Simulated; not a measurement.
# What SnPt (model cell, started as CsCl type) distorts into, part 2 of 2

Aim: this structure of SnPt (model cell, started as CsCl type) is to be tested for unstable modes, and one is followed downhill.

DFT PBE, scalar-relativistic, plane waves, PAW.

So far, highest frequency on the path or at a solved wavevector (cm⁻¹): step 2 (response at finite wavevector) 156. Also lowest frequency on the path (cm⁻¹): step 2 -45.0.

The structure was built from a prototype and need not be the compound's stable phase.

### 4. The mode frozen in, largest atomic shift 0.14 Å

The atoms are moved along the unstable eigenvector, the largest shift by 0.14 Å, with the cell fixed.

The input, input.yaml:

```yaml
crystal:
  lattice:
    - [-3.3808514485, 3.3808514485, 0.0]
    - [-3.3808514485, -3.3808514485, -3.3808514485]
    - [-3.3808514485, -3.3808514485, 3.3808514485]
  atoms:
    - { symbol: Pt, position: [0.0, 0.4792951565, 0.5207048435] }
    - { symbol: Pt, position: [0.5, 0.2292951565, 0.2707048435] }
    - { symbol: Pt, position: [0.0, 1.0207048435, 0.9792951565] }
    - { symbol: Pt, position: [0.5, 0.7707048435, 0.7292951565] }
    - { symbol: Sn, position: [0.5, 0.2592831374, 0.7592831374] }
    - { symbol: Sn, position: [0.0, -0.0092831374, 0.4907168626] }
    - { symbol: Sn, position: [0.5, 0.7407168626, 0.2407168626] }
    - { symbol: Sn, position: [0.0, 0.5092831374, 0.0092831374] }
kpoints:
  mp_grid: { grid: [8, 6, 6] }
hamiltonian:
  xc: pbe
scf:
  occupations: { method: methfessel_paxton, width: 0.15 }
output:
  forces: true
  stress: true
  eigenvalues: true
```

Command:

```console
> dft run input.yaml --threads 4 --pin off --max-ram 7168MiB --backend cpu --events-out ev --progress --plain --runs-dir out
```

Numbers of over 12 decimals in the logs are rounded to 6 here.

What it wrote:

```text
[...]
Crystal: 8 atoms, lattice volume = 154.575 Å³
Basis set: ecut = 420 eV, 3035 PW (Γ), exchange–correlation on 64×80×80 points (8 copies of the dense FFT grid, shifted against one another)
Bands: 77, of which v1, the nominal top of the filled ones, is band 64 counted from 1 (63 counted from 0)
Symmetry: 8 space group operations
[...]
k-points: 65 of 288
[...]
k-point 0: bands = [... 60 lower, 15.5761, 15.8244, 16.0218, 17.1353, 17.3438, 18.0905, 18.2105, 19.1577, ... 9 higher]
  k-point 1: bands = [... 60 lower, 15.6648, 16.0211, 16.2554, 17.1036, 17.5597, 17.7355, 18.5883, 18.8656, ... 9 higher]
  k-point 2: bands = [... 60 lower, 16.1289, 16.2246, 16.2701, 16.9672, 17.5535, 18.5425, 18.7010, 18.7118, ... 9 higher]
  k-point 64: bands = [... 60 lower, 15.7601, 15.7601, 15.9848, 15.9848, 18.0863, 18.0863, 20.6562, 20.6562, ... 9 higher]
[key lines of the parts left out:]
SCF converged after 6 iterations
Free energy (F): -74190.610980 eV
Fermi energy:    17.162280 eV
P = ⅓ Tr σ = 0.3954 GPa (3.954 kbar)
```

Run time: 13 s. Hardware: 4 threads of Intel Xeon Platinum 8259CL at 2.50GHz (Skylake/Cascade Lake), shared host; peak memory 0.97 GiB; 42 s of CPU time.

This step gave:

| Item | Value |
| --- | --- |
| pressure | 0.3954 GPa |
| energy from the undistorted cell | -2.862 meV/atom |

The energy, extrapolated to zero smearing, is -2.86 meV/atom against the undistorted cell.

The run ends at a pressure of 0.40 GPa, with forces up to 0.080 eV/Å.

### 5. Energy along the mode, all amplitudes (two of the runs are shown above)

An imaginary frequency means negative curvature, so the energy should fall and then rise again as anharmonic terms take over.

This step gave:

- depth at the lowest point sampled: 2.862 meV/atom
- largest atomic shift at that point: 0.14 Å

Table of energy from the parent by largest atomic shift:

```tsv
largest atomic shift (Å)	energy from the parent (meV/atom)
0.000	0
0.040	-0.482
0.080	-1.38
0.140	-2.86
0.220	-0.969
0.320	23.4
```

Displacement at unit largest shift by atom:

```tsv
atom	x (Å)	y (Å)	z (Å)	size
Pt1	0.00	0.00	1.00	1.00
Pt2	0.00	0.00	1.00	1.00
Pt3	0.00	0.00	-1.00	1.00
Pt4	0.00	0.00	-1.00	1.00
Sn5	-0.45	-0.45	0.00	0.63
Sn6	0.45	0.45	0.00	0.63
Sn7	0.45	0.45	0.00	0.63
Sn8	-0.45	-0.45	0.00	0.63
```

The lowest of the steps tried is at 0.14 Å, 2.86 meV/atom below the parent; the bottom of the well need not coincide with a step.

### 6. Relaxing from the distorted cell

Starting from the lowest point found, all atoms and the cell are let go, so that strain and other modes of the same symmetry can join in.

input.yaml: that of step 4 with these lines changed.

```diff
@@ -24 +24,6 @@
   eigenvalues: true
+relax:
+  adjacent_minimum: "off"
+  f_tol: 0.002
+  max_steps: 120
+  cell: { stress_tol: 0.03 }
```

What it wrote:

```text
[...]
Crystal: 8 atoms, lattice volume = 154.575 Å³
Basis set: ecut = 420 eV, 3035 PW (Γ), exchange–correlation on 64×80×80 points (8 copies of the dense FFT grid, shifted against one another)
Bands: 77, of which v1, the nominal top of the filled ones, is band 64 counted from 1 (63 counted from 0)
Symmetry: 8 space group operations
[...]
k-points: 65 of 288
[...]
SCF iter   1: F=—  HF=-74190.610435 eV  |F-HF|=—  |Δ(HF+E_count)|=         —  Δρ=2.85e-3  dr2=8.60e-3  ethr=1.77e-3  ⟨swp⟩=6.7  Hψ=19257  notcnv=0  defer=17
[...]
SCF iter   6: F=-74190.610980 eV  HF=-74190.610980 eV  |F-HF|=2.03e-8  |Δ(HF+E_count)|=   8.12e-8  S|Δr|=    0.00e0  Δρ=4.96e-6  dr2=4.37e-8  ethr=7.81e-11  ⟨swp⟩=9.8  Hψ=21209  notcnv=0
SCF 1 converged in 6 iterations: F = -74190.610980 eV  dr2 = 4.37e-8
[...]
relax step   1: F+E_penalty+E_count = -74190.61098032 eV  Δ(F+E_penalty+E_count) = +0.000e0 eV  max|allowed force component| = 5.662e-2 eV/Å  Δτ_max = 0.0000 Å  P = +0.395 GPa  Ω = 154.575 Å³  (6 SCF iters, dr2 threshold 1.00e-7 eV, accepted)
Crystal: 8 atoms, lattice volume = 156.088 Å³
Basis set: ecut = 420 eV, 3057 PW (Γ), exchange–correlation on 64×80×80 points (8 copies of the dense FFT grid, shifted against one another)
[...]
SCF iter   5: F=-74190.640269 eV  HF=-74190.640269 eV  |F-HF|=1.19e-7  |Δ(HF+E_count)|=   1.38e-6  S|Δr|=    0.00e0  Δρ=2.25e-5  dr2=7.68e-7  ethr=6.25e-10  ⟨swp⟩=5.7  Hψ=24285  notcnv=0
SCF 2 converged in 5 iterations: F = -74190.640269 eV  dr2 = 7.68e-7
[...]
relax step   2: F+E_penalty+E_count = -74190.64026888 eV  Δ(F+E_penalty+E_count) = -2.929e-2 eV  max|allowed force component| = 1.187e-1 eV/Å  Δτ_max = 0.0530 Å  P = -0.729 GPa  Ω = 156.088 Å³  energy of the carried Pulay correction = -7.154e-4 eV  (5 SCF iters, dr2 threshold 8.00e-7 eV, accepted)
Crystal: 8 atoms, lattice volume = 153.536 Å³
Basis set: ecut = 420 eV, 3017 PW (Γ), exchange–correlation on 64×80×80 points (8 copies of the dense FFT grid, shifted against one another)
[...]
SCF iter   6: F=-74190.718761 eV  HF=-74190.718761 eV  |F-HF|=1.10e-7  |Δ(HF+E_count)|=   3.99e-7  S|Δr|=    0.00e0  Δρ=8.37e-6  dr2=1.99e-7  ethr=6.25e-10  ⟨swp⟩=7.0  Hψ=20772  notcnv=0
SCF 3 converged in 6 iterations: F = -74190.718761 eV  dr2 = 1.99e-7
relax step   3: F+E_penalty+E_count = -74190.71876130 eV  Δ(F+E_penalty+E_count) = -7.849e-2 eV  max|allowed force component| = 1.370e-1 eV/Å  Δτ_max = 0.0770 Å  P = +1.405 GPa  Ω = 153.536 Å³  energy of the carried Pulay correction = +4.949e-4 eV  (6 SCF iters, dr2 threshold 8.00e-7 eV, accepted)
[...]
relax step   4: F+E_penalty+E_count = -74190.75033229 eV  Δ(F+E_penalty+E_count) = -3.157e-2 eV  max|allowed force component| = 1.805e-1 eV/Å  Δτ_max = 0.1952 Å  P = +5.381 GPa  Ω = 150.660 Å³  energy of the carried Pulay correction = +1.883e-3 eV  (7 SCF iters, dr2 threshold 8.00e-7 eV, accepted)
[...]
relax step   5: F+E_penalty+E_count = -74190.79588896 eV  Δ(F+E_penalty+E_count) = -4.556e-2 eV  max|allowed force component| = 2.493e-1 eV/Å  Δτ_max = 0.1085 Å  P = -2.425 GPa  Ω = 160.673 Å³  energy of the carried Pulay correction = -2.841e-3 eV  (6 SCF iters, dr2 threshold 8.00e-7 eV, accepted)
[...]
relax step   6: F+E_penalty+E_count = -74190.86353683 eV  Δ(F+E_penalty+E_count) = -6.765e-2 eV  max|allowed force component| = 9.941e-3 eV/Å  Δτ_max = 0.0848 Å  P = -0.021 GPa  Ω = 156.854 Å³  energy of the carried Pulay correction = -1.075e-3 eV  (6 SCF iters, dr2 threshold 8.00e-7 eV, accepted)
[...]
relax step   7: F+E_penalty+E_count = -74190.86418971 eV  Δ(F+E_penalty+E_count) = -6.529e-4 eV  max|allowed force component| = 1.083e-2 eV/Å  Δτ_max = 0.0046 Å  P = -0.121 GPa  Ω = 156.903 Å³  energy of the carried Pulay correction = -1.098e-3 eV  (5 SCF iters, dr2 threshold 1.54e-7 eV, accepted)
[...]
relax step   8: F+E_penalty+E_count = -74190.86435320 eV  Δ(F+E_penalty+E_count) = -1.635e-4 eV  max|allowed force component| = 1.516e-3 eV/Å  Δτ_max = 0.0023 Å  P = -0.005 GPa  Ω = 156.779 Å³  energy of the carried Pulay correction = -1.040e-3 eV  (4 SCF iters, dr2 threshold 5.93e-8 eV, accepted)
Basis set: ecut = 420 eV, 3101 PW (Γ), exchange–correlation on 72×80×80 points (8 copies of the dense FFT grid, shifted against one another)
[...]
SCF iter   6: F=-74190.865837 eV  HF=-74190.865837 eV  |F-HF|=1.46e-11  |Δ(HF+E_count)|=    0.00e0  S|Δr|=    0.00e0  Δρ=4.95e-8  dr2=4.39e-12  ethr=1.00e-12  ⟨swp⟩=7.0  Hψ=21933  notcnv=0
SCF 9 converged in 6 iterations: F = -74190.865837 eV  dr2 = 4.39e-12
relax step   9: F+E_penalty+E_count = -74190.86583737 eV  Δ(F+E_penalty+E_count) = -1.484e-3 eV  max|allowed force component| = 1.686e-3 eV/Å  Δτ_max = 0.0000 Å  P = -0.005 GPa  Ω = 156.779 Å³  stress off target by 1.31e-2 GPa  SCF on the basis re-selected at this cell (its energy is not comparable with the rows above)  (6 SCF iters)
basis re-selected at this cell: Δ(F+E_penalty+E_count) = -1.484e-3 eV, ΔP = -0.001 GPa vs the last step (what re-selecting the basis moved, of the pressure what is left beyond the Pulay correction that the steps carried, after the strain that the cell walked since its last selection, with what the two solves' SCF thresholds leave and, on support functions, any second-order correction that the steps lacked; it is no measure of the basis error at this ecutwfc). The dense FFT grid was sized anew with the basis: this SCF ran on 36×40×40 points, the steps before it on 32×40×40, so part of this shift can come from that change (see relax.cell in the input reference). [rest of the remark cut]
SCF converged after 6 iterations
[...]
Free energy (F): -74190.865837 eV
[...]
Internal energy: -74190.868218 eV  (E = F + TS)
E sigma→0 (E₀):  -74190.866432 eV
Entropy (-TS):   0.002380 eV (0.298 meV/atom)
Fermi energy:    16.689480 eV
[...]
--- Forces (eV/Å), atoms counted from 1 ---
  atom   1  Pt    -0.00023377    -0.00023377     0.00168619
  atom   2  Pt     0.00023377     0.00023377     0.00168619
  atom   3  Pt    -0.00023377    -0.00023377    -0.00168619
  atom   4  Pt     0.00023377     0.00023377    -0.00168619
  atom   5  Sn    -0.00092784    -0.00092784     0.00000000
  atom   6  Sn     0.00092784     0.00092784    -0.00000000
  atom   7  Sn    -0.00070135    -0.00070135    -0.00000000
  atom   8  Sn     0.00070135     0.00070135     0.00000000
  max |Σ_I F_I| component: 1.21e-17 eV/Å
--- Stress (GPa, compression-positive) ---
       -0.003747      -0.009348      -0.000000
       -0.009348      -0.003747      -0.000000
       -0.000000      -0.000000      -0.008200
  P = ⅓ Tr σ = -0.0052 GPa (-0.052 kbar)
--- Band table (eV; the first three rows and the last of 65) ---
  k-point 0: bands = [... 60 lower, 14.9846, 15.2173, 15.7310, 16.1672, 16.9808, 17.4832, 18.0830, 18.7541, ... 9 higher]
  k-point 1: bands = [... 60 lower, 15.0211, 15.5041, 15.9340, 16.4503, 16.8708, 17.6816, 18.2595, 18.6037, ... 9 higher]
  k-point 2: bands = [... 60 lower, 15.4771, 15.6569, 15.8691, 16.4137, 17.6713, 17.8424, 18.0397, 18.5109, ... 9 higher]
  k-point 64: bands = [... 60 lower, 15.4062, 15.4062, 15.6066, 15.6066, 18.2343, 18.2343, 20.6042, 20.6042, ... 9 higher]
--- Relaxed structure (8 steps of the walk, 8 accepted, 1 SCFs on fresh bases) ---
  F+E_penalty+E_count = -74190.86583737 eV   max|allowed force component| = 1.686e-3 eV/Å   (the final SCF, on the basis selected at the relaxed cell)
  cell:  # Å, volume = 156.7794 Å³
    - [-3.563272, 3.563272, 0.0]
    - [-3.218768, -3.218768, -3.417358]
    - [-3.218768, -3.218768, 3.417358]
  atoms:
    - { symbol: Pt, position: [0.0, 0.434046, 0.513571] }
    - { symbol: Pt, position: [0.500000, 0.236429, 0.315954] }
    - { symbol: Pt, position: [0.0, 1.013571, 0.934046] }
    - { symbol: Pt, position: [0.500000, 0.815954, 0.736429] }
    - { symbol: Sn, position: [0.500000, 0.291918, 0.791918] }
    - { symbol: Sn, position: [0.0, -0.041918, 0.458082] }
    - { symbol: Sn, position: [0.5, 0.741175, 0.241175] }
    - { symbol: Sn, position: [0.0, 0.508825, 0.00882466] }
```

Elapsed: 2.1 min, on 4 threads; peak memory 1 GiB; 6.8 min of CPU time.

Relaxation path:

```tsv
step	energy less that of the first step (eV)	largest force component (eV/Å)	pressure (GPa)	volume (Å³)
1	0.0000	0.0566	0.40	154.57
2	-0.0293	0.1187	-0.73	156.09
3	-0.1078	0.1370	1.40	153.54
4	-0.1394	0.1805	5.38	150.66
5	-0.1849	0.2493	-2.43	160.67
6	-0.2526	0.0099	-0.02	156.85
7	-0.2532	0.0108	-0.12	156.90
8	-0.2534	0.0015	0.00	156.78
9*	-0.2549	0.0017	-0.01	156.78
```

Relaxation steps marked * repeat the geometry before them on a plane-wave basis chosen anew for their cell, so energy and pressure can jump there.

The run keeps the 8 symmetry operations that it works with, so distortions that break them were not tested.

```tsv
conventional cell, symmetrised	before	after	change
a (Å)	6.762	6.835	+1.1 %
b (Å)	9.562	9.104	-4.8 %
c (Å)	4.781	5.039	+5.4 %
volume (Å³/atom)	19.32	19.60	+1.4 %
```

The atoms that moved most (Å, as changes of fractional coordinates times the final cell):

```tsv
atom	dx	dy	dz	length
Sn6	0.210	0.210	0.000	0.297
Sn5	-0.210	-0.210	0.000	0.297
Pt4	-0.169	-0.169	-0.130	0.272
Pt1	0.169	0.169	0.130	0.272
Pt3	0.169	0.169	-0.130	0.272
Pt2	-0.169	-0.169	0.130	0.272
```

Numbers from this step:

```yaml
pressure: -0.005231 GPa
volume_per_atom: 19.60 Å³
```

The distorted start has space group Cmcm; the relaxation ends in Cmcm.

### 7. Modes of the new phase, k-mesh 8×6×6

A relaxed structure may still be a saddle point, so its zone-centre modes are computed. No field response is asked, since the mesh shows no gap.

The input, input.yaml:

```yaml
crystal:
  lattice:
    - [-3.5632716852, 3.5632716852, 0.0]
    - [-3.21876756, -3.21876756, -3.4173582516]
    - [-3.21876756, -3.21876756, 3.4173582516]
  atoms:
    - { symbol: Pt, position: [0.0, 0.4340463411, 0.5135709343] }
    - { symbol: Pt, position: [0.5, 0.2364290657, 0.3159536589] }
    - { symbol: Pt, position: [0.0, 1.0135709343, 0.9340463411] }
    - { symbol: Pt, position: [0.5, 0.8159536589, 0.7364290657] }
    - { symbol: Sn, position: [0.5, 0.2919179333, 0.7919179333] }
    - { symbol: Sn, position: [0.0, -0.0419179333, 0.4580820667] }
    - { symbol: Sn, position: [0.5, 0.7411753425, 0.2411753425] }
    - { symbol: Sn, position: [0.0, 0.5088246575, 0.0088246575] }
kpoints:
  mp_grid: { grid: [8, 6, 6] }
hamiltonian:
  xc: pbe
scf:
  occupations: { method: methfessel_paxton, width: 0.15 }
output:
  eigenvalues: true
phonons:
  method: dfpt
```

What it wrote:

```text
[...]
Crystal: 8 atoms, lattice volume = 156.779 Å³
Basis set: ecut = 420 eV, 3101 PW (Γ), exchange–correlation on 72×80×80 points (8 copies of the dense FFT grid, shifted against one another)
Bands: 77, of which v1, the nominal top of the filled ones, is band 64 counted from 1 (63 counted from 0)
Symmetry: 8 space group operations
k-points: 148 of 288 (irreducible under 1 space group operation, time reversal used)
[...]
SCF iter   1: F=—  HF=-74190.863815 eV  |F-HF|=—  |Δ(HF+E_count)|=         —  Δρ=3.46e-3  dr2=1.07e-2  ethr=1.77e-3  ⟨swp⟩=6.6  Hψ=43716  notcnv=0  defer=51
[...]
SCF iter  10: F=-74190.865837 eV  HF=-74190.865837 eV  |F-HF|=1.46e-11  |Δ(HF+E_count)|=  1.46e-11  S|Δr|=    0.00e0  Δρ=4.00e-8  dr2=3.36e-12  ethr=1.00e-12  ⟨swp⟩=10.6  Hψ=56185  notcnv=0
SCF 1 converged in 10 iterations: F = -74190.865837 eV  dr2 = 3.36e-12
[...]
DFPT response loops at Γ: preconditioner auto → Kerker (q_TF=auto, 2.638 Å⁻¹) (partly filled bands, converged f_vac=0.000); β = 1.00, the filter's whole step (`scf.mixing.beta` (0.50) is not read by the response loops under this deck's `scf.mixing.preconditioner`; to damp them name `kerker` or `kerker_dos`, under which they read `scf.mixing.beta`, and type it under 1.00, their step now; both keys bind the ground state too); Broyden in place of MSR1
SCF converged after 10 iterations
[...]
Free energy (F): -74190.865837 eV
[...]
Internal energy: -74190.868218 eV  (E = F + TS)
E sigma→0 (E₀):  -74190.866432 eV
Entropy (-TS):   0.002380 eV (0.298 meV/atom)
Fermi energy:    16.689481 eV
[...]
--- Band table (eV; the first three rows and the last of 148) ---
  k-point 0: bands = [... 60 lower, 14.9846, 15.2173, 15.7310, 16.1672, 16.9808, 17.4832, 18.0830, 18.7541, ... 9 higher]
  k-point 1: bands = [... 60 lower, 15.0211, 15.5041, 15.9340, 16.4503, 16.8708, 17.6816, 18.2595, 18.6037, ... 9 higher]
  k-point 2: bands = [... 60 lower, 15.4771, 15.6569, 15.8691, 16.4137, 17.6713, 17.8424, 18.0397, 18.5109, ... 9 higher]
  k-point 147: bands = [... 60 lower, 15.4062, 15.4062, 15.6066, 15.6066, 18.2343, 18.2343, 20.6042, 20.6042, ... 9 higher]
--- Phonons (Γ-DFPT): 6 representative perturbations + reference, on 148 of 288 k-points (Σ response iterations 20) ---
  k mesh reduced under 1 symmetry operation, with k and −k counted as one. Each operation leaves every solved perturbation unchanged. A smaller set is not used because it would not reduce the number of displacements times k-points to solve
  ASR residual: 1.119e-4 → 0.000e0 eV/Å²; symmetrization residual: 3.442e-5 eV/Å²
  ASR residual per site (eV/Å²): 4.80e-5 4.80e-5 4.80e-5 4.80e-5 4.45e-5 4.45e-5 1.12e-4 1.12e-4
  Γ frequencies (cm⁻¹): -44.54 -40.78 0.00 0.00 0.00 26.22 29.98 49.63 52.04 53.69 63.95 71.62 79.74 80.41 83.11 88.94 106.07 112.39 126.11 130.32 131.12 139.64 140.41 150.35
  non-analytic LO–TO correction: not included (Born effective charges unavailable; polar crystals: no LO–TO splitting at Γ)
```

Run time: 8.7 min. Hardware: 4 threads; peak memory 4.5 GiB; 27 min of CPU time.

This step gave:

* sum-rule residual before enforcement: 1.12e-4 eV/Å²
* point group: mmm
* highest optical mode at the zone centre (no LO-TO term): 150.3 cm⁻¹
* lowest optical zone-centre mode: -44.54 cm⁻¹

Patterns of degenerate modes are one choice out of their space. The modes at Γ (shares of kinetic energy by element, %) (negative means imaginary):

```tsv
mode	frequency (cm⁻¹)	symmetry	Pt %	Sn %
1	-44.5	B1g	61	39
2	-40.8	B1u	33	67
3	0.0	acoustic	62	38
4	0.0	acoustic	62	38
5	0.0	acoustic	62	38
6	26.2	B2g	100	0
7	30.0	B3g	67	33
8	49.6	B3u	90	10
9	52.0	B1g	77	23
10	53.7	Ag	78	22
11	64.0	Au	100	0
12	71.6	Ag	56	44
13	79.7	B1g	44	56
14	80.4	B2u	70	30
15	83.1	B3g	24	76
16	88.9	B3u	37	63
17	106.1	B1u	5	95
18	112.4	B2u	39	61
19	126.1	B3u	11	89
20	130.3	B1g	18	82
21	131.1	B3g	9	91
22	139.6	B2u	29	71
23	140.4	Ag	47	53
24	150.3	Ag	19	81
```

Displacements in mode 1 (-44.5 cm⁻¹), the largest set to 1:
```
Pt1  0.10  0.10 -0.80
Pt2  0.10  0.10  0.80
Pt3 -0.10 -0.10 -0.80
Pt4 -0.10 -0.10  0.80
Sn5  0.00  0.00  0.64
Sn6  0.00  0.00 -0.64
Sn7  0.00  0.00  1.00
Sn8  0.00  0.00 -1.00
```

Displacements in mode 18 (112.4 cm⁻¹), the largest set to 1:
```
Pt1 -0.55 -0.55  0.18
Pt2 -0.55 -0.55 -0.18
Pt3 -0.55 -0.55 -0.18
Pt4 -0.55 -0.55  0.18
Sn5  1.00  1.00  0.00
Sn6  1.00  1.00  0.00
Sn7  0.82  0.82  0.00
Sn8  0.82  0.82  0.00
```

Before it was imposed, the acoustic sum rule was missed by 1.1e-4 eV/Å². Small misses are needed for a sound result but don't prove that mesh and cutoff are converged. The lowest optical mode is imaginary, 44.5i cm⁻¹, so the energy falls along it.

### 8. The phases reached

The phases reached along the modes that were followed are set side by side.

Energies are those of the first relaxation, on the mesh of the frozen mode; space group, volume and gap are those of the last relaxation. Phases, by row:

```tsv
mode frozen in	space group	energy from parent (meV/atom)	volume (Å³/atom)	gap on mesh (eV)	lowest zone-centre optical mode (cm⁻¹)	largest shift (Å)
parent	Pm-3m	0	19.32	0	–	–
q = (0, -0.5, -0.5), 45i cm⁻¹	Pmma	-12.15	19.44	0	17.6	0.244
q = (0, -0.5, -0.5), 45i cm⁻¹	Cmmm	-7.53	19.38	0	-48.1	0.181
q = (0, -0.5, -0.5), 45i cm⁻¹	Pmma	-12.16	19.45	0	17.8	0.244
q = (0.25, 0.25, -0.5), 38i cm⁻¹	Cmcm	-34.94	19.6	0	-44.5	0.382
```

### 9. Summary of results

```
unstable mode of the parent                                                      : q = (0.25, 0.25, -0.5), 38i cm⁻¹
depth at the lowest point sampled                                                : 2.86 meV/atom
largest atomic shift at that point                                               : 0.14 Å
space group reached (within 0.01 Å)                                              : Cmcm
energy gained over the parent (first relaxation, on the mesh of the frozen mode) : 34.9 meV/atom
volume per atom, phase reached                                                   : 19.6 Å³
lowest optical zone-centre mode, phase reached                                   : -44.5 cm⁻¹
highest optical mode at the zone centre (no LO-TO term), phase reached           : 150 cm⁻¹
```

What this shows: Along this mode the structure falls into Cmcm, 34.9 meV/atom below the parent. At the parent's cell the well is 2.862 meV/atom deep on the steps tried, with its lowest point at a shift of 0.14 Å. Relaxing atoms and cell changes the gain by +32.07 meV/atom against the lowest step (energies at zero smearing). Most of the total comes from this relaxation. The new phase still has an imaginary mode at the zone centre of its cell, so it is a saddle point on the way to a lower structure. Of the 4 patterns followed to their end from this parent, this one reaches the lowest energy. Each path keeps the symmetry of its pattern, so a lower phase may lie along a pattern not tried. With no gap, or one that is small against the smearing, the frequencies hang on the k mesh and the smearing, most of all near Kohn anomalies. Spin-orbit coupling is left out, which can matter for the heavy elements here. The starting cell was built on a prototype and not taken from a measurement, so the phase need not exist.

[Logs are printed without paths, hosts, clocks, repeated set-up lines and the standing remarks that a program may print on its own settings, such as how far it seeks lower states.]

[Hosts, paths, dates, database ids (printed as entryN), source tags and the programs' standing remarks are cut or masked in the printed files.]
